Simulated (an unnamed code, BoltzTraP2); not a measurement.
## Band extrema and thermoelectric coefficients of BaCaS2 (invented, alpha-NaFeO2 type)

Wanted: the gap, valleys, effective masses and constant-relaxation-time transport of BaCaS2 (invented, alpha-NaFeO2 type).

Program: the unnamed code. Level of theory: DFT PBE, scalar-relativistic, plane waves, PAW. Results are calculated unless marked as measured.

## Step 1: Starting point

The structure is trigonal, space group R-3m (No. 166). Conventional cell: a = 4.264 Å, b = 4.264 Å, c = 20.889 Å, α = 90.00°, β = 90.00°, γ = 120.00°. Nearest to Ca lie 6 S at 3.02 Å. Ba has 6 S at 3.02 Å nearest. Nearest to S lie 3 Ca at 3.02 Å and 3 Ba at 3.02 Å. Farther neighbours and most contacts between anions are not listed.

## Step 2: A first look on a coarse mesh

A coarse mesh with broad smearing shows cheaply whether there is a gap and how far the cell is from rest. The later settings follow from it.

Input file input.yaml:

```yaml
crystal:
  lattice:
    - [2.131927, 1.230869, 6.962844]
    - [-2.131927, 1.230869, 6.962844]
    - [0.0, -2.461737, 6.962844]
  atoms:
    - { symbol: Ca, position: [1.0, 0.0, 0.0] }
    - { symbol: Ba, position: [0.5, 0.5, 0.5] }
    - { symbol: S, position: [0.25, 0.25, 0.25] }
    - { symbol: S, position: [0.75, 0.75, 0.75] }
kpoints:
  mp_grid: { grid: [6, 6, 6] }
hamiltonian:
  xc: pbe
scf:
  occupations: { method: gaussian, width: 0.1 }
output:
  forces: true
  stress: true
  eigenvalues: true
```

Run with:

```bash
$ dft run input.yaml --threads 2 --pin off --max-ram 5120MiB --backend cpu --events-out ev --progress --plain --runs-dir out
```

Numbers of over 12 decimals in the logs are rounded to 6 here.

The log of the run:

```text
basis.fft_grid_basis auto: the FFT boxes are laid along the combinations [[1, 0, -1], [0, 1, -1], [0, 0, 1]] of the cell's own vectors, 4.264, 4.264 and 7.385 Å long. The dense box has 30×30×50 points. Along the cell's own vectors, as sized, it would have 50×50×50, 2.78 times as many. Of the 12 symmetry operations that the crystal satisfies within crystal.symmetry.tolerance (time reversal apart; of a slab, those that [...]
Engine: dft, aarch64-unknown-linux-gnu
Pseudopotentials: kind: paw
Pseudopotential: Ca, paw, valence charge 10, recommended cutoff 420 eV (normal), Ca.paw
Pseudopotential: Ba, paw, valence charge 10, recommended cutoff 420 eV (normal), Ba.paw
Pseudopotential: S, paw, valence charge 6, recommended cutoff 420 eV (normal), S.paw
Functional definition: PBE
  parameter kappa = 0.804
  parameter beta = 0.066725
  exchange = pbe_x(kappa = kappa, mu = beta*pi^2/3)
  correlation = pbe_c(beta = beta)
Crystal: 4 atoms, lattice volume = 109.628 Å³
Basis set: ecut = 420 eV, 2135 PW (Γ), FFT grids on a1−a3, a2−a3, a3, exchange–correlation on 60×60×100 points (8 copies of the dense FFT grid, shifted against one another)
Bands: 20, of which v1, the nominal top of the filled ones, is band 16 counted from 1 (15 counted from 0)
Symmetry: 12 space group operations
Space group: R-3m (ITA 166), of the structure as read, at distance tolerance 4.8e-5 Å
k-points: 32 of 216
Non-local potential: Ca, projectors of the file, l = 0: 3, l = 1: 2, l = 2: 2
Non-local potential: Ba, projectors of the file, l = 0: 3, l = 1: 2, l = 2: 2, l = 3: 2
Non-local potential: S, projectors of the file, l = 0: 2, l = 1: 2, l = 2: 2
PAW form: soft (Blöchl's): semilocal exchange-correlation on the pseudo side does not see the compensation charge
PAW one-centre angular grid: Ca, 110 points (default); XC on 64 Gauss nodes
PAW one-centre angular grid: Ba, 194 points (default); XC on 64 Gauss nodes
PAW one-centre angular grid: S, 110 points (default); XC on 64 Gauss nodes
Initial density: superposition of atomic densities (neutral atoms: chi_scale 0, normalization atom), corrected by the library's trained network
Initial wavefunctions: pseudopotential atomic-orbital guess
Functional: x = pbe(κ = 0.804, μ = 0.219515), c = pbe(β = 0.066725)
SCF iter   1: F=—  HF=-9578.676456 eV  |F-HF|=—  |Δ(HF+E_count)|=         —  Δρ=6.10e-4  dr2=1.01e-3  ethr=1.77e-3  ⟨swp⟩=8.3  Hψ=3948  notcnv=0
preconditioner: auto → Resta (q_TF=auto, 2.222 Å⁻¹)  ε∞=3.8  [insulator: Δε(μ)=2.290 eV  Ē_g=10.001 eV  σ=0.100 eV  W_gap=1.00  n_scr=22 (ndim 8)  ℏωp=16.6 eV  f_vac=0.000  D(μ)=0.00/eV (n_scr^D=0)  ε∞_Penn≈3.8]
SCF iter   2: F=—  HF=-9578.676640 eV  |F-HF|=—  |Δ(HF+E_count)|=   1.84e-4  Δρ=3.87e-4  dr2=5.60e-4  ethr=3.15e-6  ⟨swp⟩=2.1  Hψ=1398  notcnv=0
SCF iter   3: F=—  HF=-9578.676727 eV  |F-HF|=—  |Δ(HF+E_count)|=   8.80e-5  Δρ=3.87e-4  dr2=5.82e-4  ethr=1.75e-6  ⟨swp⟩=2.0  Hψ=972  notcnv=0
SCF iter   4: F=—  HF=-9578.676592 eV  |F-HF|=—  |Δ(HF+E_count)|=   1.36e-4  Δρ=1.54e-4  dr2=8.81e-5  ethr=1.75e-6  ⟨swp⟩=2.0  Hψ=819  notcnv=0
SCF iter   5: F=—  HF=-9578.676510 eV  |F-HF|=—  |Δ(HF+E_count)|=   8.14e-5  Δρ=4.25e-5  dr2=9.12e-6  ethr=2.75e-7  ⟨swp⟩=2.0  Hψ=830  notcnv=0
SCF iter   6: F=—  HF=-9578.676509 eV  |F-HF|=—  |Δ(HF+E_count)|=   1.77e-6  Δρ=1.72e-5  dr2=1.42e-6  ethr=2.85e-8  ⟨swp⟩=2.0  Hψ=796  notcnv=0
SCF iter   7: F=—  HF=-9578.676508 eV  |F-HF|=—  |Δ(HF+E_count)|=   3.18e-7  Δρ=4.46e-6  dr2=1.06e-7  ethr=4.44e-9  ⟨swp⟩=2.0  Hψ=832  notcnv=0
SCF iter   8: F=-9578.676508 eV  HF=-9578.676508 eV  |F-HF|=3.35e-9  |Δ(HF+E_count)|=   2.09e-8  Δρ=8.85e-7  dr2=4.34e-9  ethr=3.13e-10  ⟨swp⟩=4.9  Hψ=2652  notcnv=0
SCF 1 converged in 8 iterations: F = -9578.676508 eV  dr2 = 4.34e-9
  greatest PAW one-centre occupation: 0.995 electrons in one spin orbital (limit 2), on the Ca atom at site 0 (counted from 0), in its partial waves of l = 0
SCF converged after 8 iterations
Free energy (F): -9578.676508 eV
Harris-Foulkes:  -9578.676508 eV  (|F-HF|=3.35e-9)
Internal energy: -9578.676508 eV  (E = F + TS)
E sigma→0 (E₀):  -9578.676508 eV
Fermi energy:    7.103009 eV
--- Per-component energies (eV) ---
  E_band       = -182.286453
  E_kinetic    = 663.978491
  E_local      = -1234.255477  (includes V_loc(G=0)·N_el)
  E_nonlocal   = 177.205751
  E_hartree    = 403.675436
  E_xc         = -503.101585
  E_vxc        = -486.320098  (∫ρ·V_xc dr)
  E_paw        = -7284.888121  (= ΣΔE_a)
  E_vpaw       = -110.245883  (= ΣTr[D̂ρ^β])
  E_aug_tail   = -0.000004  (compensation charges beyond the density's cutoff)
  E_ewald      = -1801.290998
  E_smearing   = -0.000000  (= −TS)
  E_closure    = 0.000000  (closes the sum)
  Σ components = -9578.676508   (vs F -9578.676508, Δ=0.00e0)
--- Forces (eV/Å), atoms counted from 1 ---
  atom   1  Ca    -0.00000000    -0.00000000     0.00000000
  atom   2  Ba    -0.00000000     0.00000000     0.00000000
  atom   3  S      0.00000000     0.00000003     1.33654562
  atom   4  S      0.00000000    -0.00000003    -1.33654562
  max |Σ_I F_I| component: 2.22e-16 eV/Å
--- Stress (GPa, compression-positive) ---
        2.419207       0.000000       0.000000
        0.000000       2.419207      -0.000000
        0.000000      -0.000000       2.007671
  P = ⅓ Tr σ = 2.2820 GPa (22.820 kbar)
--- Band table (eV; the first three rows and the last of 32) ---
  k-point 0: bands = [... 12 lower, 4.8421, 5.9127, 5.9506, 5.9506, 9.7909, 10.0361, 10.0373, 10.0373]
  k-point 1: bands = [... 12 lower, 4.8992, 5.1716, 5.7292, 5.7860, 9.7682, 10.3741, 10.5599, 10.5852]
  k-point 2: bands = [... 12 lower, 4.9419, 5.0967, 5.3497, 5.5807, 9.4789, 10.2280, 11.3281, 11.4048]
  k-point 31: bands = [... 12 lower, 5.1628, 5.1628, 5.4809, 5.4809, 10.1169, 10.2559, 10.6981, 10.6981]
```

It took 2.1 s on 2 threads of Arm Neoverse V2, shared host; peak memory 0.39 GiB.

This step gave:

| Item | Value |
| --- | --- |
| free energy | -9578.6765 eV |
| pressure | 2.282 GPa |
| energy per atom | -2394.6691 eV |
| volume per atom | 27.41 Å³ |
| VBM k | 0, 0, 0 |
| CBM k | 0, -0.5, -0.5 |
| gap on the ground-state mesh | 2.306 eV |
| direct gap on the ground-state mesh | 2.627 eV |

Force by atom:

```tsv
atom	x (eV/Å)	y (eV/Å)	z (eV/Å)	size
Ca1	0.00	0.00	0.00	0.00
Ba2	0.00	0.00	0.00	0.00
S3	0.00	0.00	1.34	1.34
S4	0.00	0.00	-1.34	1.34
```

The cell starts compressed (2.3 GPa), and the mesh shows a gap of 2.31 eV.

## Step 3: Rough relaxation

The start is far from rest, so a rough relaxation on the coarse mesh comes first.

Changes to input.yaml since step 2:

```diff
@@ -20 +20,6 @@
   eigenvalues: true
+relax:
+  adjacent_minimum: "off"
+  f_tol: 0.05
+  max_steps: 80
+  cell: { stress_tol: 0.5 }
```

The log of the run:

```text
[...]
Crystal: 4 atoms, lattice volume = 109.628 Å³
Basis set: ecut = 420 eV, 2135 PW (Γ), FFT grids on a1−a3, a2−a3, a3, exchange–correlation on 60×60×100 points (8 copies of the dense FFT grid, shifted against one another)
Bands: 20, of which v1, the nominal top of the filled ones, is band 16 counted from 1 (15 counted from 0)
Symmetry: 12 space group operations
[...]
k-points: 32 of 216
[...]
SCF iter   1: F=—  HF=-9578.676456 eV  |F-HF|=—  |Δ(HF+E_count)|=         —  Δρ=6.10e-4  dr2=1.01e-3  ethr=1.77e-3  ⟨swp⟩=8.3  Hψ=3948  notcnv=0
[...]
SCF iter   8: F=-9578.676508 eV  HF=-9578.676508 eV  |F-HF|=3.34e-9  |Δ(HF+E_count)|=   2.09e-8  Δρ=8.84e-7  dr2=4.33e-9  ethr=3.13e-10  ⟨swp⟩=4.9  Hψ=2662  notcnv=0
SCF 1 converged in 8 iterations: F = -9578.676508 eV  dr2 = 4.33e-9
[...]
relax step   1: F+E_penalty+E_count = -9578.67650831 eV  Δ(F+E_penalty+E_count) = +0.000e0 eV  max|allowed force component| = 1.337e0 eV/Å  Δτ_max = 0.0000 Å  P = +2.282 GPa  Ω = 109.628 Å³  (8 SCF iters, dr2 threshold 1.00e-7 eV, accepted)
Crystal: 4 atoms, lattice volume = 112.978 Å³
Basis set: ecut = 420 eV, 2171 PW (Γ), FFT grids on a1−a3, a2−a3, a3, exchange–correlation on 60×60×100 points (8 copies of the dense FFT grid, shifted against one another)
[...]
iter 1 solved again at ethr=3.03e-4 eV; its pass at ethr=3.10e-3 eV (dr2=9.71e-2 eV) is discarded
[...]
SCF iter   6: F=-9578.933631 eV  HF=-9578.933631 eV  |F-HF|=3.96e-8  |Δ(HF+E_count)|=   9.16e-7  Δρ=4.75e-6  dr2=2.27e-8  ethr=1.25e-9  ⟨swp⟩=8.2  Hψ=3412  notcnv=0
SCF 2 converged in 6 iterations: F = -9578.933631 eV  dr2 = 2.27e-8
relax step   2: F+E_penalty+E_count = -9578.93363120 eV  Δ(F+E_penalty+E_count) = -2.571e-1 eV  max|allowed force component| = 7.734e-2 eV/Å  Δτ_max = 0.1950 Å  P = -0.432 GPa  Ω = 112.978 Å³  energy of the carried Pulay correction = -7.812e-5 eV  (6 SCF iters, dr2 threshold 4.00e-7 eV, accepted)
Crystal: 4 atoms, lattice volume = 112.314 Å³
[...]
SCF iter   4: F=-9578.936437 eV  HF=-9578.936437 eV  |F-HF|=1.48e-7  |Δ(HF+E_count)|=   3.52e-6  Δρ=1.11e-5  dr2=2.42e-7  ethr=1.25e-9  ⟨swp⟩=5.9  Hψ=3629  notcnv=0
SCF 3 converged in 4 iterations: F = -9578.936437 eV  dr2 = 2.42e-7
relax step   3: F+E_penalty+E_count = -9578.93643745 eV  Δ(F+E_penalty+E_count) = -2.806e-3 eV  max|allowed force component| = 1.183e-2 eV/Å  Δτ_max = 0.0093 Å  P = -0.135 GPa  Ω = 112.314 Å³  energy of the carried Pulay correction = -6.281e-5 eV  (4 SCF iters, dr2 threshold 4.00e-7 eV, accepted)
[...]
SCF iter   1: F=—  HF=-9578.936451 eV  |F-HF|=—  |Δ(HF+E_count)|=         —  Δρ=1.91e-5  dr2=3.60e-7  ethr=1.14e-6  ⟨swp⟩=2.6  Hψ=5483  notcnv=0
eigensolver tolerance schedule: the retry pair's looser diagonalisation over-reported the residual by 1015.39 of it (diagonalisation noise at 0.60 of the residual, at the tolerance the schedule requests for it); recorded, not acted on — ethr = c·dr2/N_el stays at c = 1.0e-1
[...]
SCF iter   2: F=—  HF=-9578.936496 eV  |F-HF|=—  |Δ(HF+E_count)|=   4.46e-5  Δρ=1.04e-5  dr2=9.73e-8  ethr=1.12e-9  ⟨swp⟩=2.5  Hψ=1200  notcnv=0
[...]
SCF iter   4: F=-9578.936496 eV  HF=-9578.936496 eV  |F-HF|=2.00e-11  |Δ(HF+E_count)|=   4.53e-8  Δρ=1.44e-6  dr2=2.54e-9  ethr=1.25e-11  ⟨swp⟩=4.2  Hψ=3195  notcnv=0
SCF 4 converged in 4 iterations: F = -9578.936496 eV  dr2 = 2.54e-9
relax step   4: F+E_penalty+E_count = -9578.93649597 eV  Δ(F+E_penalty+E_count) = -5.851e-5 eV  max|allowed force component| = 1.191e-2 eV/Å  Δτ_max = 0.0000 Å  P = -0.135 GPa  Ω = 112.314 Å³  stress off target by 1.63e-1 GPa  SCF on the basis re-selected at this cell (its energy is not comparable with the rows above)  (4 SCF iters)
basis re-selected at this cell: Δ(F+E_penalty+E_count) = -5.851e-5 eV, ΔP = -0.000 GPa vs the last step (what re-selecting the basis moved, of the pressure what is left beyond the Pulay correction that the steps carried, after the strain that the cell walked since its last selection, with what the two solves' SCF thresholds leave and, on support functions, any second-order correction that the steps lacked; it is no m [...]
SCF converged after 4 iterations
Free energy (F): -9578.936496 eV
[...]
Internal energy: -9578.936496 eV  (E = F + TS)
E sigma→0 (E₀):  -9578.936496 eV
Fermi energy:    6.928515 eV
[...]
--- Forces (eV/Å), atoms counted from 1 ---
  atom   1  Ca     0.00000000     0.00000000    -0.00000000
  atom   2  Ba     0.00000000     0.00000000     0.00000000
  atom   3  S      0.00000000    -0.00000000    -0.01190630
  atom   4  S      0.00000000     0.00000000     0.01190630
  max |Σ_I F_I| component: 1.97e-31 eV/Å
--- Stress (GPa, compression-positive) ---
       -0.163341       0.000000       0.000000
        0.000000      -0.163341       0.000000
        0.000000       0.000000      -0.079677
  P = ⅓ Tr σ = -0.1355 GPa (-1.355 kbar)
--- Band table (eV; the first three rows and the last of 32) ---
  k-point 0: bands = [... 12 lower, 4.7548, 5.7782, 5.7782, 5.8641, 9.3740, 9.7256, 9.8454, 9.8454]
  k-point 1: bands = [... 12 lower, 4.7927, 4.9877, 5.5986, 5.6021, 9.4879, 9.9314, 10.3606, 10.3898]
  k-point 2: bands = [... 12 lower, 4.7353, 4.8299, 5.2743, 5.3438, 9.1104, 10.0455, 11.1324, 11.3655]
  k-point 31: bands = [... 12 lower, 5.1368, 5.1368, 5.2569, 5.2569, 9.6265, 10.0537, 10.6371, 10.6371]
--- Relaxed structure (3 steps of the walk, 3 accepted, 1 SCFs on fresh bases) ---
  F+E_penalty+E_count = -9578.93649597 eV   max|allowed force component| = 1.191e-2 eV/Å   (the final SCF, on the basis selected at the relaxed cell)
  cell:  # Å, volume = 112.3138 Å³
    - [2.145977, 1.238981, 7.040318]
    - [-2.145977, 1.238981, 7.040318]
    - [0, -2.477961, 7.040319]
  atoms:
    - { symbol: Ca, position: [1.000000, 5.551115123125783e-17, 0.0] }
    - { symbol: Ba, position: [0.500000, 0.500000, 0.500000] }
    - { symbol: S, position: [0.258890, 0.258890, 0.258890] }
    - { symbol: S, position: [0.741110, 0.741110, 0.741110] }
```

Wall time 8.9 s (2 threads); peak memory 0.41 GiB; 17 s of CPU time.

Step by step:

```tsv
step	energy less that of the first step (eV)	largest force component (eV/Å)	pressure (GPa)	volume (Å³)
1	0.0000	1.3365	2.28	109.63
2	-0.2571	0.0773	-0.43	112.98
3	-0.2599	0.0118	-0.14	112.31
4*	-0.2600	0.0119	-0.14	112.31
```

Relaxation steps marked * repeat the geometry before them on a plane-wave basis chosen anew for their cell, so energy and pressure can jump there.

Forces are held to the 12 operations that the run works with; a distortion that breaks them can't arise in this run.

```tsv
conventional cell, symmetrised	before	after	change
a (Å)	4.264	4.292	+0.7 %
b (Å)	4.264	4.292	+0.7 %
c (Å)	20.889	21.121	+1.1 %
volume (Å³/atom)	27.41	28.08	+2.4 %
```

The atoms that moved most (Å, as changes of fractional coordinates times the final cell):

```tsv
atom	dx	dy	dz	length
S4	0.000	0.000	-0.188	0.188
S3	0.000	0.000	0.188	0.188
```

This step gave:

```yaml
free_energy: -9578.9365 eV
pressure: -0.1355 GPa
energy_per_atom: -2394.7341 eV
volume_per_atom: 28.08 Å³
gap_on_the_ground_state_mesh: 2.134 eV
direct_gap_on_the_ground_state_mesh: 2.570 eV
```

The relaxation ends with a largest force component of 0.012 eV/Å and a pressure of -0.14 GPa.

(Continued in part 2 of 3.)

[Launcher and loader lines and one remark on files are left out of these logs.]

[Logs are printed without paths, hosts, clocks, repeated set-up lines and the standing remarks that a program may print on its own settings, such as how far it seeks lower states.]

[Hosts, paths, dates, database ids (printed as entryN), source tags and the programs' standing remarks are cut or masked in the printed files.]
